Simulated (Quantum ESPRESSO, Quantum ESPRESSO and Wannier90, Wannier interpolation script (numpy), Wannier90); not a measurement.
# 1T OsCl2 monolayer: anisotropy of the anomalous Hall effect

Aim: see how the Hall vector of 1T OsCl2 monolayer follows the direction of the moments.

Program: Quantum ESPRESSO and Wannier90. Level of theory: PBE, plane waves, spinors with spin–orbit coupling; Wannier interpolation. Results are calculated unless marked as measured.

**1. Set-up**

The cell holds 3 atoms: 1 Os and 2 Cl. Its edges and angles: a = 3.375 Å, b = 3.375 Å, c = 15.840 Å, α = 90.0°, β = 90.0°, γ = 120.0°. own sheet built from covalent radii, 13 A of vacuum; start for a relaxation. Vacuum lies along c.

 

**2. Coarse relaxation**

The built sheet is only a guess, so atoms and in-plane cell are relaxed first, cheaply: no spin–orbit coupling and a coarse mesh. The height of the cell is held.

Contents of relax.in:

```
&control
  calculation = 'vc-relax', prefix = 'w', outdir = './tmp', pseudo_dir = './pseudo', forc_conv_thr = 2e-03, etot_conv_thr = 1e-5, nstep = 45
/
&system
  ibrav = 0, nat = 3, ntyp = 2
  ecutwfc = 67
  occupations = 'smearing', smearing = 'fd', degauss = 0.003675
  nspin = 2
  starting_magnetization(1) = 0.188
/
&electrons
  conv_thr = 1e-09, mixing_beta = 0.4, electron_maxstep = 100
/
&ions
/
&cell
  cell_dofree = '2Dxy', press_conv_thr = 2.0
/
CELL_PARAMETERS angstrom
 3.3751200000 0.0000000000 0.0000000000
 -1.6875600000 2.9229400000 0.0000000000
 0.0000000000 0.0000000000 15.8400000000
ATOMIC_SPECIES
 Os 1.0 Os.upf
 Cl 1.0 Cl.upf
ATOMIC_POSITIONS crystal
 Os 0.0000000000 0.0000000000 0.5000000000
 Cl 0.3333333300 0.6666666700 0.5896111500
 Cl 0.6666666700 0.3333333300 0.4103888500
K_POINTS automatic
 6 6 1 0 0 0
```

The run is started by

```console
OMP_NUM_THREADS=1 mpirun -n 4 pw.x -nk 4 -in relax.in > relax.out
```

Output:

```text
[excerpt: banner, timings and solver notes left out]
Program PWSCF v.7.5 starts
     bravais-lattice index     =            0
     lattice parameter (alat)  =       6.3781  a.u.
     unit-cell volume          =    1054.5348 (a.u.)^3
     number of atoms/cell      =            3
     number of atomic types    =            2
     number of electrons       =        30.00
     number of Kohn-Sham states=           19
[...]
Called by *egterg:
     Called by h_psi:
                                        0.00s GPU  (    1789 calls)
     General routines
     Parallel routines
=------------------------------------------------------------------------------=
   JOB DONE.
=------------------------------------------------------------------------------=
=------------------------------------------------------------------------------=
   JOB DONE.
=------------------------------------------------------------------------------=
[key lines of the parts left out:]
!    total energy              =    -267.93275223 Ry
total magnetization       =    -0.00 Bohr mag/cell
the Fermi energy is     1.0125 ev
convergence has been achieved in  12 iterations
```

The job ended after 2.5 min (4 MPI ranks of Arm Neoverse V2, shared host).

Over 10 geometries the lattice constant goes from 3.375 to 3.635 Å and the thickness between the outer atoms from 2.84 to 2.34 Å; the total force ends at 0.018 eV/Å.

**3. Relaxation**

A finer mesh and a tighter force limit carry the relaxation on; a new start also renews the basis for the changed cell.

Contents of relax.in:

```
&control
  calculation = 'vc-relax', prefix = 'w', outdir = './tmp', pseudo_dir = './pseudo', forc_conv_thr = 4e-04, etot_conv_thr = 1e-5, nstep = 45
/
&system
  ibrav = 0, nat = 3, ntyp = 2
  ecutwfc = 67
  occupations = 'smearing', smearing = 'fd', degauss = 0.003675
  nspin = 2
  starting_magnetization(1) = 0.188
/
&electrons
  conv_thr = 1e-09, mixing_beta = 0.4, electron_maxstep = 100
/
&ions
/
&cell
  cell_dofree = '2Dxy', press_conv_thr = 0.5
/
CELL_PARAMETERS angstrom
 3.6345222093 0.0000000000 0.0000000000
 -1.8172611047 3.1475885639 0.0000000000
 0.0000000000 0.0000000000 15.8400000000
ATOMIC_SPECIES
 Os 1.0 Os.upf
 Cl 1.0 Cl.upf
ATOMIC_POSITIONS crystal
 Os -0.0000000000 0.0000000000 0.5000000000
 Cl 0.3333333333 0.6666666667 0.5738634887
 Cl 0.6666666667 0.3333333333 0.4261365113
K_POINTS automatic
 7 7 1 0 0 0
```

Output:

```text
[excerpt: banner, timings and solver notes left out]
[banner, memory and clock lines left out]
     bravais-lattice index     =            0
     lattice parameter (alat)  =       6.8683  a.u.
     unit-cell volume          =    1222.8609 (a.u.)^3
     number of atoms/cell      =            3
     number of atomic types    =            2
     number of electrons       =        30.00
[...]
-0.00000067  -0.00000000  -0.00000000           -0.10       -0.00       -0.00
  -0.00000000  -0.00000067  -0.00000000           -0.00       -0.10       -0.00
   0.00000000   0.00000000  -0.00000321            0.00        0.00       -0.47
     XML data file, charge density, pseudopotentials, collected wavefunctions
                                        0.00s GPU  (    1464 calls)
                                        0.00s GPU  (    1464 calls)
[key lines of the parts left out:]
!    total energy              =    -267.93289370 Ry
total magnetization       =     0.00 Bohr mag/cell
the Fermi energy is     0.9176 ev
convergence has been achieved in  13 iterations
```

The job ended after 2.2 min (4 MPI ranks; 8.9 min of CPU time).

Over 9 geometries the lattice constant goes from 3.635 to 3.650 Å and the thickness between the outer atoms from 2.34 to 2.33 Å; the total force ends at 0.0052 eV/Å.

**4. The state with spin–orbit coupling, Quantum ESPRESSO**

Anomalous and spin Hall currents need spin–orbit coupling here, so the states are spinors from the start. The run fixes the density and the energy scale for the windows of the Wannier step. With the coupling on, the direction of the moments lowers the symmetry and decides which components may be finite.

Starting order: parallel moments, majority spin along (0.00, 0.00, 1.00).

Contents of scf.in:

```
&control
  calculation = 'scf', prefix = 'w', outdir = './tmp', pseudo_dir = './pseudo'
/
&system
  ibrav = 0, nat = 3, ntyp = 2
  ecutwfc = 63
  occupations = 'smearing', smearing = 'fd', degauss = 0.003675
  nbnd = 39
  noncolin = .true., lspinorb = .true.
  starting_magnetization(1) = 0.188, angle1(1) = 0.0000, angle2(1) = 0.0000
/
&electrons
  conv_thr = 1e-09, mixing_beta = 0.7, mixing_mode = 'plain', electron_maxstep = 100
/
CELL_PARAMETERS angstrom
 3.65023788 0.00000000 0.00000000
 -1.82511894 3.16119874 0.00000000
 0.00000000 0.00000000 15.84000000
ATOMIC_SPECIES
 Os 1.0 Os.upf
 Cl 1.0 Cl.upf
ATOMIC_POSITIONS crystal
 Os -0.00000000 -0.00000000 0.50000000
 Cl 0.33333333 0.66666667 0.57347765
 Cl 0.66666667 0.33333333 0.42652235
K_POINTS automatic
 9 9 1 0 0 0
```

The run is started by

```console
OMP_NUM_THREADS=1 mpirun -n 4 pw.x -nk 4 -in scf.in > scf.out
```

Output:

```text
[excerpt: banner, timings and solver notes left out]
[banner, memory and clock lines left out]
     bravais-lattice index     =            0
     lattice parameter (alat)  =       6.8979  a.u.
     unit-cell volume          =    1233.4591 (a.u.)^3
     number of atoms/cell      =            3
     number of atomic types    =            2
     number of electrons       =        30.00
[...]
xc contribution           =     -59.40660642 Ry
     ewald contribution        =     256.38980863 Ry
     total magnetization       =     0.00     0.00     0.00 Bohr mag/cell
     absolute magnetization    =     0.00 Bohr mag/cell
     convergence has been achieved in  13 iterations
     XML data file, charge density, pseudopotentials, collected wavefunctions
                                        0.00s GPU  (     237 calls)
                                        0.00s GPU  (     237 calls)
[key lines of the parts left out:]
!    total energy              =    -268.30264958 Ry
the Fermi energy is     0.9752 ev
```

Run time: 73 s. Hardware: 4 MPI ranks.

This step gave:

- Fermi energy: 0.9752 eV
- magnetization: 0, 0, 0 μB
- absolute magnetization: 0 μB

The moments are lost.

**5. Non-self-consistent run**

This interface needs every point of a uniform mesh, without symmetry, and many empty states for the outer window.

Contents of nscf.in:

```
&control
  calculation = 'nscf', prefix = 'w', outdir = './tmp', pseudo_dir = './pseudo', verbosity = 'low'
/
&system
  ibrav = 0, nat = 3, ntyp = 2
  ecutwfc = 63
  occupations = 'smearing', smearing = 'fd', degauss = 0.003675
  nbnd = 102
  noncolin = .true., lspinorb = .true.
  starting_magnetization(1) = 0.188, angle1(1) = 0.0000, angle2(1) = 0.0000
  nosym = .true., noinv = .true.
/
&electrons
  conv_thr = 1e-09, mixing_beta = 0.7, mixing_mode = 'plain', electron_maxstep = 100, diago_full_acc = .true.
/
CELL_PARAMETERS angstrom
 3.65023788 0.00000000 0.00000000
 -1.82511894 3.16119874 0.00000000
 0.00000000 0.00000000 15.84000000
ATOMIC_SPECIES
 Os 1.0 Os.upf
 Cl 1.0 Cl.upf
ATOMIC_POSITIONS crystal
 Os -0.00000000 -0.00000000 0.50000000
 Cl 0.33333333 0.66666667 0.57347765
 Cl 0.66666667 0.33333333 0.42652235
K_POINTS crystal
16
 0.0000000000 0.0000000000 0.0000000000 0.06250000
 0.0000000000 0.2500000000 0.0000000000 0.06250000
 0.0000000000 0.5000000000 0.0000000000 0.06250000
 ... (the rest of the uniform mesh)
```

The run is started by

```console
OMP_NUM_THREADS=1 mpirun -n 4 pw.x -nk 4 -in nscf.in > nscf.out
```

Output:

```text
[excerpt: banner, timings and solver notes left out]
[banner, memory and clock lines left out]
     bravais-lattice index     =            0
     lattice parameter (alat)  =       6.8979  a.u.
     unit-cell volume          =    1233.4591 (a.u.)^3
     number of atoms/cell      =            3
     number of atomic types    =            2
     number of electrons       =        30.00
     number of Kohn-Sham states=          102
     kinetic-energy cutoff     =      63.0000  Ry
     charge density cutoff     =     252.0000  Ry
[...]
12.3111  12.3111  12.3399  12.3399  12.6902  12.6902  12.7756  12.7756
    13.8009  13.8009  14.0181  14.0182  14.3191  14.3191  14.7690  14.7690
    15.1666  15.1666  15.6138  15.6139  16.0571  16.0571  16.2318  16.2318
    16.5708  16.5708  17.6162  17.6162  18.5635  18.5635  18.7253  18.7253
    19.0780  19.0780  19.5579  19.5579  20.0571  20.0572
     the Fermi energy is     0.9588 ev
     (compare with:     0.9752 eV, computed in scf)
     XML data file, pseudopotentials, collected wavefunctions
                                        0.00s GPU  (     265 calls)
                                        0.00s GPU  (     265 calls)
```

The job ended after 3.8 min (4 MPI ranks; 15 min of CPU time).

**6. The interface to Wannier90**

Overlaps between neighbouring points give spreads and the position operator; the spin matrices serve the spin current.

Contents of pw2wan.in:

```
&inputpp
  outdir = './tmp', prefix = 'w', seedname = 'w'
  write_mmn = .true., write_amn = .true., write_spn = .true., spn_formatted = .true.
/
```

The run is started by

```console
OMP_NUM_THREADS=1 mpirun -n 4 pw2wannier90.x -in pw2wan.in > pw2wannier90.out
```

Output:

```text
[excerpt: banner, timings and solver notes left out]
[banner, memory and clock lines left out]
     Reading nscf_save data
     ./tmp/w.save/
     IMPORTANT: XC functional enforced from input :
     Exchange-correlation= PBE
                           (   1   4   3   4   0   0   0)
     Any further DFT definition will be discarded
     Please, verify this is what you really want
     Reading collected, re-writing distributed wavefunctions
      Spin CASE ( non-collinear )
  Wannier mode is: standalone
  -----------------
  *** Reading nnkp
  -----------------
[...]
0.000000    0.000000    2.169722  2  1  1    1.000000
[... cut ...]
  *** Compute  A projections
  Number of local k points =       16
  AMN calculated
  ---------------
  *** Compute  M
  ---------------
  Number of local k points =       16
  MMN calculated
  ------------------
  *** Compute  Spin
  ------------------
  Number of local k points =       16
  SPIN calculated
  *** Orbital terms are not computed
  *** SHC terms are not computed
  ----------------
  *** Write bands
  ----------------
  *** Plot info is not printed
  *** Parity info is not printed
  ------------
  *** Stop pp
  ------------
     Internal routines:
     Internal routines:
```

It took 27 s on 4 MPI ranks.

**7. Wannier90**

Wannier90 first disentangles the subspace, then fixes the gauge.

Contents of w.win:

```
num_wann = 28
num_bands = 94
exclude_bands = 1-8
dis_win_max = 18.93
dis_froz_max = 4.17
dis_num_iter = 200
dis_conv_tol = 1e-7
dis_mix_ratio = 0.8
num_iter = 200
conv_tol = 1e-6
conv_window = 4
num_print_cycles = 50
guiding_centres = true
spinors = true
spn_formatted = true
write_u_matrices = true
begin projections
f=-0.000000,-0.000000,0.500000:s;d
f=0.333333,0.666667,0.573478:s;p
f=0.666667,0.333333,0.426522:s;p
end projections
begin unit_cell_cart
ang
 3.65023788 0.00000000 0.00000000
 -1.82511894 3.16119874 0.00000000
 0.00000000 0.00000000 15.84000000
end unit_cell_cart
begin atoms_frac
Os -0.00000000 -0.00000000 0.50000000
Cl 0.33333333 0.66666667 0.57347765
Cl 0.66666667 0.33333333 0.42652235
end atoms_frac
mp_grid = 4 4 1
begin kpoints
 0.0000000000 0.0000000000 0.0000000000
 0.0000000000 0.2500000000 0.0000000000
 0.0000000000 0.5000000000 0.0000000000
 ... (the rest of the uniform mesh)
end kpoints
```

The run is started by

```console
OMP_NUM_THREADS=1 mpirun -n 4 wannier90.x w > wannier90.out
```

Output:

```text
[excerpt: banners, tables of k-points and intermediate centres left out]
                                    SYSTEM
                                    ------
                              Lattice Vectors (Ang)
                    a_1     3.650238   0.000000   0.000000
                    a_2    -1.825119   3.161199   0.000000
                    a_3     0.000000   0.000000  15.840000
                   Unit Cell Volume:     182.77978  (Ang^3)
                        Reciprocal-Space Vectors (Ang^-1)
                    b_1     1.721308   0.993798  -0.000000
[...]
 All done: wannier90 exiting
```

Read from the output:

```
gauge-invariant spread : 29.85 Å²
diagonal spread        : 0.01016 Å²
off-diagonal spread    : 4.500 Å²
total spread           : 34.37 Å²
```

**8. Interpolation on dense meshes**

The spin Berry curvature peaks sharply where spin–orbit coupling splits states near the Fermi energy, so the sum is repeated on finer meshes, and a temperature smooths the occupation step.

A script takes Wannier90's subspace and gauge as they are, with no iterations of its own, and reads the exact spin matrices. Pairs of states closer than 0.02 eV are damped in the spin and orbital sums (the key broadening serves the optics alone). Meshes are rounded to multiples of the Wannier mesh, and the results are averaged over the point group, which imposes its zeros and equalities. The cell holds 15.8 Å along the normal, vacuum included. Logs give S/cm of that cell; tables and results give the sheet's conductance, and components with a current or field along the normal have no meaning. The axis is that of the majority spin, which the programs print as a positive magnetization.

Contents of berry.in:

```
seed = w
model = wannier90
reduce_mesh = true
fermi_energy = 0.96305
temperature = 100
threads = 4
meshes = 52 52 1  112 112 1  164 164 1
outer_window = -18.15 18.93
frozen_window = -18.15 4.17
broadening = 0.05
filled_bands = 22
```

The run is started by

```console
python berry.py berry.in
```

Output:

```text
Wannier interpolation of Berry-phase quantities

 bands 94, functions 28, k-points 16 (4 4 1), neighbours 8
 states in the outer window: 74 to 92; frozen: 26 to 28
 subspace: Omega_I = 29.8544 A^2 [...]; least singular value of the projections 2.30e-01; [...]; share on the trial orbitals 0.9732
 total spread 34.3650 A^2
   n      centre (A)                     spread (A^2)
   1    0.0000    0.0000    7.9200     2.6721
   2    0.0000    0.0000    7.9200     2.6721
   3    0.0000    0.0000    7.9200     1.4366
   4    0.0000    0.0000    7.9200     1.4366
   5    0.0000    0.0000    7.9200     1.3194
   6    0.0000    0.0000    7.9200     1.3194
[...]
sums are averaged over 24 operations of the point group (12 with time reversal)
 model ready after 0 s

 anomalous Hall conductivity at the Fermi level (S/cm)
   mesh            T = 0: yz          zx          xy    |  T: yz          zx          xy       seconds   points summed
   52   52    1          0.0         0.0         0.0  |         0.0         0.0         0.0       1.0      2704
  112  112    1          0.0         0.0         0.0  |         0.0         0.0         0.0       0.5      1280
  164  164    1          0.0         0.0         0.0  |         0.0         0.0         0.0       1.0      2576
 mesh 52 52 1: spin Hall z:xy x:yz y:zx     -12.2     -11.9     -12.0; orbital     -24.5     -44.2     -34.8; Nernst   0.000   0.000   0.000
 mesh 112 112 1: spin Hall z:xy x:yz y:zx     -12.2     -11.9     -12.0; orbital     -24.4     -44.2     -34.8; Nernst   0.000   0.000   0.000
 mesh 164 164 1: spin Hall z:xy x:yz y:zx     -12.2     -11.9     -12.0; orbital     -24.4     -44.2     -34.8; Nernst   0.000   0.000   0.000
 largest part removed by the averaging on the shifted mesh 52 52 1 (noise of model and mesh): ahc 0, shc 0, ohc 5

 at the Fermi level, T = 100 K: states below 22.000, density of states 0.000 /eV a cell
[...]
plasma energies xx yy zz (eV):    0.000    0.000    0.000
[...]
spin Hall conductivity ((hbar/e) S/cm); rows current, columns field
   x         0.7        0.0        0.0
             0.0       -0.7      -11.9
             0.0       12.0        0.0
   y         0.0       -0.7       11.9
            -0.7        0.0        0.0
           -12.0        0.0        0.0
   z         0.0      -12.2        0.0
            12.2        0.0        0.0
             0.0        0.0        0.0
 orbital (atom-centred) Hall conductivity ((hbar/e) S/cm); rows current, columns field
   x        36.1        0.0        0.0
             0.0      -36.1      -44.2
             0.0       34.8        0.0
   y         0.0      -36.1       44.2
           -36.1        0.0        0.0
           -34.8        0.0        0.0
   z         0.0      -24.4        0.0
            24.4        0.0        0.0
             0.0        0.0        0.0
[...]
hybrid Wannier centres of the lowest 22 bands of the model
   normal  place   least direct gap (eV)   Z2
   b3      0.0          1.336                  0

 done after 3 s
```

Elapsed: 3.8 s, on 4 threads; peak memory 0.15 GiB; 11 s of CPU time.

The model could not be held against a path, so its sums are not taken as properties.

This step gave:

```yaml
least_singular_value_of_the_projections: 0.2298
```

(Part 1 of 2 ends here.)

[Logs and program files are shortened in this print: banners, set-up blocks, solver, clock and traceback lines can be left out without a mark of their own.]

[Logs are printed without paths, hosts, clocks, repeated set-up lines and the standing remarks that a program may print on its own settings, such as how far it seeks lower states.]

[Hosts, paths, dates, database ids (printed as entryN), source tags and the programs' standing remarks are cut or masked in the printed files.]

[Where a cell is said to come from a database of computed structures, the database is the Materials Project.]

[Lattice constants of own cells that a recipe calls measured were typed without a cited source.]
